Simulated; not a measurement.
# What other settings do to the phonons of KRbHgO2 (built on the sites of a database entry of Rb2HgO2)

Which inputs matter for the phonons of KRbHgO2 (built on the sites of a database entry of Rb2HgO2), and which break the run?

Calculated with an electronic-structure code; DFT PBE+D3(BJ), scalar-relativistic, plane waves, PAW.

The structure was built from a prototype and need not be the compound's stable phase.

### Step 1. The starting structure

Symmetry: I4mm, No. 107, tetragonal system. Conventional cell: a = 4.036 Å, b = 4.036 Å, c = 14.148 Å, α = 90.00°, β = 90.00°, γ = 90.00°. K has 5 O at 2.72 to 2.88 Å nearest. Rb has 5 O at 2.72 to 2.88 Å nearest. Nearest to Hg lie 2 O at 1.98 Å. Nearest to O lie 1 Hg at 1.98 Å and 1 K at 2.72 Å and 4 Rb at 2.88 Å. Nearest to O lie 1 Hg at 1.98 Å and 1 Rb at 2.72 Å and 4 K at 2.88 Å. Farther neighbours and most contacts between anions are not listed.

### Step 2. Linear response at the zone centre

The cell comes from relaxations at this level that are not shown. The zone centre comes first: it holds the modes that light can see, as far as symmetry allows. The response to a homogeneous field gives the Born charges and the dielectric tensor.

The input, input.yaml:

```yaml
crystal:
  lattice:
    - [-2.0178060833, 2.0178060833, 7.0739938348]
    - [2.0178060833, -2.0178060833, 7.0739938348]
    - [2.0178060833, 2.0178060833, -7.0739938348]
  atoms:
    - { symbol: K, position: [0.332078903, 0.332078903, 0.0] }
    - { symbol: Rb, position: [0.6678303426, 0.6678303426, 0.0] }
    - { symbol: Hg, position: [2.50433e-05, 2.50433e-05, 0.0] }
    - { symbol: O, position: [0.1399310408, 0.1399310408, 0.0] }
    - { symbol: O, position: [0.8601346703, 0.8601346703, 0.0] }
kpoints:
  mp_grid: { grid: [8, 8, 8] }
hamiltonian:
  xc: pbe
  dispersion: d3bj
scf:
  occupations: { method: fixed }
output:
  eigenvalues: true
phonons:
  method: dfpt
  dielectric: true
  rigid_motions: translations
```

Launch:

```
$ dft run input.yaml --threads 8 --pin off --max-ram 14336MiB --backend cpu --events-out ev --progress --plain --runs-dir out
```

Numbers of over 12 decimals in the logs are rounded to 6 here.

Log:

```text
Engine: dft, x86_64-unknown-linux-gnu
Pseudopotentials: kind: paw
Pseudopotential: K, paw, valence charge 9, recommended cutoff 420 eV (normal), K.paw
Pseudopotential: Rb, paw, valence charge 9, recommended cutoff 420 eV (normal), Rb.paw
Pseudopotential: Hg, paw, valence charge 20, recommended cutoff 420 eV (normal), Hg.paw
Pseudopotential: O, paw, valence charge 6, recommended cutoff 420 eV (normal), O.paw
Functional definition: PBE
  parameter kappa = 0.804
  parameter beta = 0.066725
  exchange = pbe_x(kappa = kappa, mu = beta*pi^2/3)
  correlation = pbe_c(beta = beta)
Crystal: 5 atoms, lattice volume = 115.208 Å³
Basis set: ecut = 420 eV, 2251 PW (Γ), exchange–correlation on 108×108×108 points (8 copies of the dense FFT grid, shifted against one another)
Bands: 30, of which v1, the nominal top of the filled ones, is band 25 counted from 1 (24 counted from 0)
Symmetry: 8 space group operations
k-points: 150 of 512 (irreducible under 2 space group operations, time reversal used)
Non-local potential: K, projectors of the file, l = 0: 3, l = 1: 2, l = 2: 2
Non-local potential: Rb, projectors of the file, l = 0: 3, l = 1: 2, l = 2: 2
Non-local potential: Hg, projectors of the file, l = 0: 3, l = 1: 2, l = 2: 2, l = 3: 1
Non-local potential: O, projectors of the file, l = 0: 2, l = 1: 2, l = 2: 1
PAW form: soft (Blöchl's): semilocal exchange-correlation on the pseudo side does not see the compensation charge
PAW one-centre angular grid: K, 110 points (default); XC on 64 Gauss nodes
PAW one-centre angular grid: Rb, 110 points (default); XC on 64 Gauss nodes
PAW one-centre angular grid: Hg, 590 points (default); XC on 64 Gauss nodes
PAW one-centre angular grid: O, 110 points (default); XC on 64 Gauss nodes
Initial density: superposition of atomic densities (neutral atoms: chi_scale 0, normalization atom), corrected by the library's trained network
Initial wavefunctions: pseudopotential atomic-orbital guess
Functional: x = pbe(κ = 0.804, μ = 0.219515), c = pbe(β = 0.066725)
SCF iter   1: F=—  HF=-19754.747133 eV  |F-HF|=—  |Δ(HF+E_count)|=         —  Δρ=1.05e-3  dr2=4.24e-4  ethr=1.77e-3  ⟨swp⟩=4.9  Hψ=15630  notcnv=0  defer=445
preconditioner: auto → Resta (q_TF=auto, 2.374 Å⁻¹)  ε∞=4.0  [insulator: Δε(μ)=2.190 eV  Ē_g=12.334 eV  n_scr=24 (ndim 8)  ℏωp=21.3 eV  f_vac=0.096  ε∞_Penn≈4.0]
SCF iter   2: F=—  HF=-19754.750408 eV  |F-HF|=—  |Δ(HF+E_count)|=   3.27e-3  Δρ=6.19e-4  dr2=1.82e-4  ethr=8.49e-7  ⟨swp⟩=3.0  Hψ=10740  notcnv=0  defer=450
SCF iter   3: F=—  HF=-19754.750758 eV  |F-HF|=—  |Δ(HF+E_count)|=   3.51e-4  Δρ=3.56e-4  dr2=1.14e-4  ethr=3.63e-7  ⟨swp⟩=2.0  Hψ=7500  notcnv=0  defer=450
SCF iter   4: F=—  HF=-19754.750789 eV  |F-HF|=—  |Δ(HF+E_count)|=   3.09e-5  Δρ=7.32e-5  dr2=6.80e-6  ethr=2.28e-7  ⟨swp⟩=2.0  Hψ=5921  notcnv=0  defer=419
SCF iter   5: F=—  HF=-19754.750797 eV  |F-HF|=—  |Δ(HF+E_count)|=   7.79e-6  Δρ=6.42e-5  dr2=5.19e-6  ethr=1.36e-8  ⟨swp⟩=2.0  Hψ=7200  notcnv=0  defer=247
SCF iter   6: F=—  HF=-19754.750802 eV  |F-HF|=—  |Δ(HF+E_count)|=   4.85e-6  Δρ=3.12e-5  dr2=1.20e-6  ethr=1.04e-8  ⟨swp⟩=2.0  Hψ=7187  notcnv=0  defer=160
SCF iter   7: F=—  HF=-19754.750952 eV  |F-HF|=—  |Δ(HF+E_count)|=   1.50e-4  Δρ=6.35e-6  dr2=6.83e-8  ethr=2.40e-9  ⟨swp⟩=2.0  Hψ=6854  notcnv=0  defer=150
SCF iter   8: F=—  HF=-19754.750952 eV  |F-HF|=—  |Δ(HF+E_count)|=   1.04e-7  Δρ=1.75e-6  dr2=4.23e-9  ethr=1.37e-10  ⟨swp⟩=2.0  Hψ=6790  notcnv=0  defer=150
SCF iter   9: F=—  HF=-19754.750952 eV  |F-HF|=—  |Δ(HF+E_count)|=   6.60e-9  Δρ=7.09e-7  dr2=5.09e-10  ethr=8.47e-12  ⟨swp⟩=2.0  Hψ=6830  notcnv=0  defer=150
SCF iter  10: F=-19754.750952 eV  HF=-19754.750952 eV  |F-HF|=2.18e-11  |Δ(HF+E_count)|=  3.13e-10  Δρ=1.08e-7  dr2=1.94e-11  ethr=1.00e-12  ⟨swp⟩=13.5  Hψ=30444  notcnv=0
SCF 1 converged in 10 iterations: F = -19754.750952 eV  dr2 = 1.94e-11
  greatest PAW one-centre occupation: 1.000 electrons in one spin orbital (limit 2), on the Hg atom at site 2 (counted from 0), in its partial waves of l = 0
NSCF: frozen V_eff on 2 k-points
DFPT response loops at Γ: preconditioner auto → Resta (q_TF=auto, 2.374 Å⁻¹)  ε∞=5.2 (no band partly filled); β = 1.00, the filter's whole step (`scf.mixing.beta` (0.50) is not read by the response loops at its default; to damp them type it under 1.00, their step now; it binds the ground state too); Broyden in place of MSR1
── the response to a field inside a basis, on 8×8×8 k-points: an SCF that follows is theirs, and a resumed run solves both again ──
Bands: 26, of which v1, the nominal top of the filled ones, is band 25 counted from 1 (24 counted from 0)
k-points: 56 of 512 (time reversal used)
Initial density: handed on by an earlier stage of this run
Initial wavefunctions: pseudopotential atomic-orbital guess (no wavefunctions were taken with the density)
Eigensolver: Dense (56 Hₖ)
SCF iter   1: F=—  HF=-19754.734368 eV  |F-HF|=—  |Δ(HF+E_count)|=         —  Δρ=2.68e-4  dr2=1.80e-5  ethr=1.00e-1
preconditioner: auto → Resta (q_TF=auto, 2.374 Å⁻¹)  ε∞=5.6  [insulator: Δε(μ)=2.224 eV  Ē_g=9.964 eV  n_scr=24 (ndim 8)  ℏωp=21.3 eV  f_vac=0.096  ε∞_Penn≈5.6]
SCF iter   2: F=—  HF=-19754.734371 eV  |F-HF|=—  |Δ(HF+E_count)|=   3.38e-6  Δρ=1.19e-4  dr2=7.66e-6  ethr=3.60e-8
SCF iter   3: F=—  HF=-19754.734372 eV  |F-HF|=—  |Δ(HF+E_count)|=   1.33e-6  Δρ=6.31e-5  dr2=9.58e-7  ethr=1.53e-8
SCF iter   4: F=-19754.734373 eV  HF=-19754.734373 eV  |F-HF|=2.88e-9  |Δ(HF+E_count)|=   6.19e-7  Δρ=3.12e-6  dr2=1.45e-8  ethr=1.92e-9
SCF 1 converged in 4 iterations: F = -19754.734373 eV  dr2 = 1.45e-8
DFPT response loops at Γ: mixed as the last ones told, above
SCF converged after 10 iterations
Free energy (F): -19754.750952 eV
Harris-Foulkes:  -19754.750952 eV  (|F-HF|=2.18e-11)
Internal energy: -19754.750952 eV  (E = F + TS)
E sigma→0 (E₀):  -19754.750952 eV
Fermi energy:    5.681192 eV
--- Per-component energies (eV) ---
  E_band       = -703.414667
  E_kinetic    = 1399.814969
  E_local      = -5522.544510  (includes V_loc(G=0)·N_el)
  E_nonlocal   = 353.436530
  E_hartree    = 2198.057366
  E_xc         = -635.588613
  E_vxc        = -754.650998  (∫ρ·V_xc dr)
  E_paw        = -13658.118213  (= ΣΔE_a)
  E_vpaw       = -575.591085  (= ΣTr[D̂ρ^β])
  E_aug_tail   = 0.005690  (compensation charges beyond the density's cutoff)
  E_ewald      = -3888.837844
  E_disp       = -0.976326  (pairwise vdW)
  E_smearing   = -0.000000  (= −TS)
  E_closure    = 0.000000  (closes the sum)
  Σ components = -19754.750952   (vs F -19754.750952, Δ=0.00e0)
--- Band table (eV; the first three rows and the last of 150) ---
  k-point 0: bands = [... 21 lower, 4.7867, 4.7867, 5.6812, 5.6812, 7.8772, 11.0919, 11.6461, 11.7208, ... 1 higher]
  k-point 1: bands = [... 21 lower, 4.5246, 4.7178, 5.4609, 5.6414, 8.0421, 11.5019, 11.5102, 11.6456, ... 1 higher]
  k-point 2: bands = [... 21 lower, 4.2823, 4.5658, 5.2282, 5.5818, 8.2567, 10.3128, 11.1694, 12.1687, ... 1 higher]
  k-point 149: bands = [... 21 lower, 4.8645, 4.8645, 5.6318, 5.6318, 8.8810, 9.8708, 11.0380, 12.0483, ... 1 higher]
--- Phonons (Γ-DFPT): 10 representative perturbations + reference, on 150 of 512 k-points (Σ response iterations 38) ---
  k mesh reduced under 2 symmetry operations, with k and −k counted as one. Each operation leaves every solved perturbation unchanged. A smaller set is not considered because the run solves the response to a homogeneous field
  ASR residual: 1.390e-4 → 0.000e0 eV/Å²; symmetrization residual: 7.392e-6 eV/Å²
  pairwise dispersion correction: d3bj (s6 = 1.0, s8 = 0.7875, a1 = 0.4289, a2_bohr = 4.4407), with the weights of each atom's references fixed at the reference crystal's, and the forces and stress that the weights' published response gives there kept as a pressure on the atom's counted neighbours (hamiltonian.dispersion)
  ASR residual per site (eV/Å²): 1.39e-4 2.98e-5 5.64e-5 8.55e-5 3.84e-5
  Γ frequencies (cm⁻¹): 0.00 0.00 0.00 63.04 63.04 89.29 89.29 110.48 132.13 145.01 145.01 219.72 219.72 589.94 599.69
  ε∞ (high-frequency dielectric tensor):
        2.822127     0.000000    -0.000000
        0.000000     2.822127    -0.000000
       -0.000000    -0.000000     3.624270
  ε⁰ (static dielectric tensor: ions relaxed, cell fixed):
        6.692361     0.000000     0.000000
        0.000000     6.692361     0.000000
        0.000000     0.000000     7.233166
  ε⁰ − ε∞ (ionic part):
        3.870234     0.000000     0.000000
        0.000000     3.870234     0.000000
        0.000000     0.000000     3.608896
  softest optical mode at Γ: 63.04 cm⁻¹; the repairs (sum rule, projections) moved no ω² at Γ by more than (1.83 cm⁻¹)²
  Born effective charges Z* (e; rows j = field, columns β = displacement):
    site 0:
         1.17872   -0.00000   -0.00000
         0.00000    1.17872   -0.00000
        -0.00000    0.00000    1.33394
    site 1:
         1.22641    0.00000   -0.00000
         0.00000    1.22641    0.00000
        -0.00000    0.00000    1.27989
    site 2:
        -0.02027   -0.00000    0.00000
         0.00000   -0.02027    0.00000
        -0.00000    0.00000    2.33419
    site 3:
        -1.24538   -0.00000    0.00000
         0.00000   -1.24538   -0.00000
         0.00000    0.00000   -2.41412
    site 4:
        -1.13947    0.00000    0.00000
        -0.00000   -1.13947    0.00000
         0.00000   -0.00000   -2.53390
  Z* charge neutrality: 4.182e-3 e pre-enforcement
  solved inside a basis spanned on kpoints, on 8×8×8 k-points, its susceptibility summed on 10×10×12: ε∞ is read to err by 9.4e-3, Z* by 2.2e-2 e (field_mesh: kpoints solves on kpoints); Z* is corrected for what the basis lacks
  optical modes at Γ without the LO–TO term, one row a degenerate level:
      ω (cm⁻¹)  modes    IR ((D/Å)²/amu)
         63.04      2             0.2429
         89.29      2             1.2245
        110.48      1             0.9800
        132.13      1             1.1295
        145.01      2             0.4774
        219.72      2             8.7247
        589.94      1             8.6950
        599.69      1             8.9770
  optical modes at Γ + LO–TO along q̂ = [1.0000, 0.0000, 0.0000]:
      ω (cm⁻¹)  modes    IR ((D/Å)²/amu)
         63.04      1             0.1214
         65.24      1             0.0148
         89.29      1             0.6122
        101.20      1             0.1828
        110.48      1             0.9800
        132.13      1             1.1295
        145.01      1             0.2387
        148.06      1             0.0752
[...]
optical modes at Γ + LO–TO along q̂ = [0.0000, 1.0000, 0.0000]:
      ω (cm⁻¹)  modes    IR ((D/Å)²/amu)
[...]
219.72      1             4.3623
        282.54      1             5.0620
        589.94      1             8.6950
        599.69      1             8.9770
  optical modes at Γ + LO–TO along q̂ = [0.0000, 0.0000, 1.0000]:
      ω (cm⁻¹)  modes    IR ((D/Å)²/amu)
         63.04      2             0.2429
         89.29      2             1.2245
        118.03      1             0.0912
        145.01      2             0.4774
        155.55      1             1.2029
        219.72      2             8.7247
        594.46      1             0.0717
        668.48      1            18.4158
```

It took 83 s on 8 threads of AMD EPYC 9R45, shared host; peak memory 2.6 GiB.

In the SCF lines HF is the Harris–Foulkes energy and dr2 the Hartree energy of the density residual, in eV; the loop may stop once dr2 is under the threshold and the program's other checks hold. Hψ counts applications of the Hamiltonian.

Numbers from this step:

* gap on the k-mesh: 2.196 eV
* volume per atom: 23.04 Å³
* sum-rule residual before enforcement: 1.39e-4 eV/Å²
* miss of the charge sum rule: 0.004182 e
* estimated error of the dielectric tensor: 0.009407
* estimated error of the Born charges: 0.02222 e
* point group: 4mm
* highest optical mode at the zone centre (no LO-TO term): 599.7 cm⁻¹
* lowest optical zone-centre mode: 63.04 cm⁻¹
* mean high-frequency dielectric constant: 3.089
* largest Born charge (third of the trace): -1.635 e
* mean static dielectric constant: 6.873
* top of the zone-centre spectrum with the field: 668.5 cm⁻¹

Without the LO-TO term. Patterns of degenerate modes are one choice out of their space. Modes at Γ, with each element's share of the kinetic energy:

| mode | frequency (cm⁻¹) | symmetry | K % | Rb % | Hg % | O % |
| --- | --- | --- | --- | --- | --- | --- |
| 1 | 0.0 | acoustic | 11 | 24 | 56 | 9 |
| 2 | 0.0 | acoustic | 11 | 24 | 56 | 9 |
| 3 | 0.0 | acoustic | 11 | 24 | 56 | 9 |
| 4 | 63.0 | E | 6 | 56 | 13 | 26 |
| 5 | 63.0 | E | 6 | 56 | 13 | 26 |
| 6 | 89.3 | E | 67 | 3 | 25 | 5 |
| 7 | 89.3 | E | 67 | 3 | 25 | 5 |
| 8 | 110.5 | A1 | 0 | 72 | 24 | 4 |
| 9 | 132.1 | A1 | 89 | 4 | 6 | 1 |
| 10 | 145.0 | E | 16 | 13 | 2 | 69 |
| 11 | 145.0 | E | 16 | 13 | 2 | 69 |
| 12 | 219.7 | E | 1 | 4 | 4 | 91 |
| 13 | 219.7 | E | 1 | 4 | 4 | 91 |
| 14 | 589.9 | A1 | 0 | 0 | 7 | 93 |
| 15 | 599.7 | A1 | 0 | 0 | 6 | 94 |

Displacements in mode 4 (63.0 cm⁻¹), the largest set to 1:
```
K1   0.00 -0.38  0.00
Rb2 -0.01  0.80  0.00
Hg3  0.00 -0.25  0.00
O4  -0.01  0.77  0.00
O5   0.01 -1.00  0.00
```

Displacements in mode 14 (589.9 cm⁻¹), the largest set to 1:
```
K1   0.00  0.00  0.00
Rb2  0.00  0.00  0.00
Hg3  0.00  0.00 -0.08
O4   0.00  0.00  1.00
O5   0.00  0.00 -0.02
```

Before it was imposed, the acoustic sum rule was missed by 1.4e-4 eV/Å² and the charge sum rule by 0.0042 e. Small misses are needed for a sound result but don't prove that mesh and cutoff are converged. The lowest optical mode is real, 63.0 cm⁻¹.

[end of part 1 of 3]

[Logs are printed without paths, hosts, clocks, repeated set-up lines and the standing remarks that a program may print on its own settings, such as how far it seeks lower states.]

[Hosts, paths, dates, database ids (printed as entryN), source tags and the programs' standing remarks are cut or masked in the printed files.]
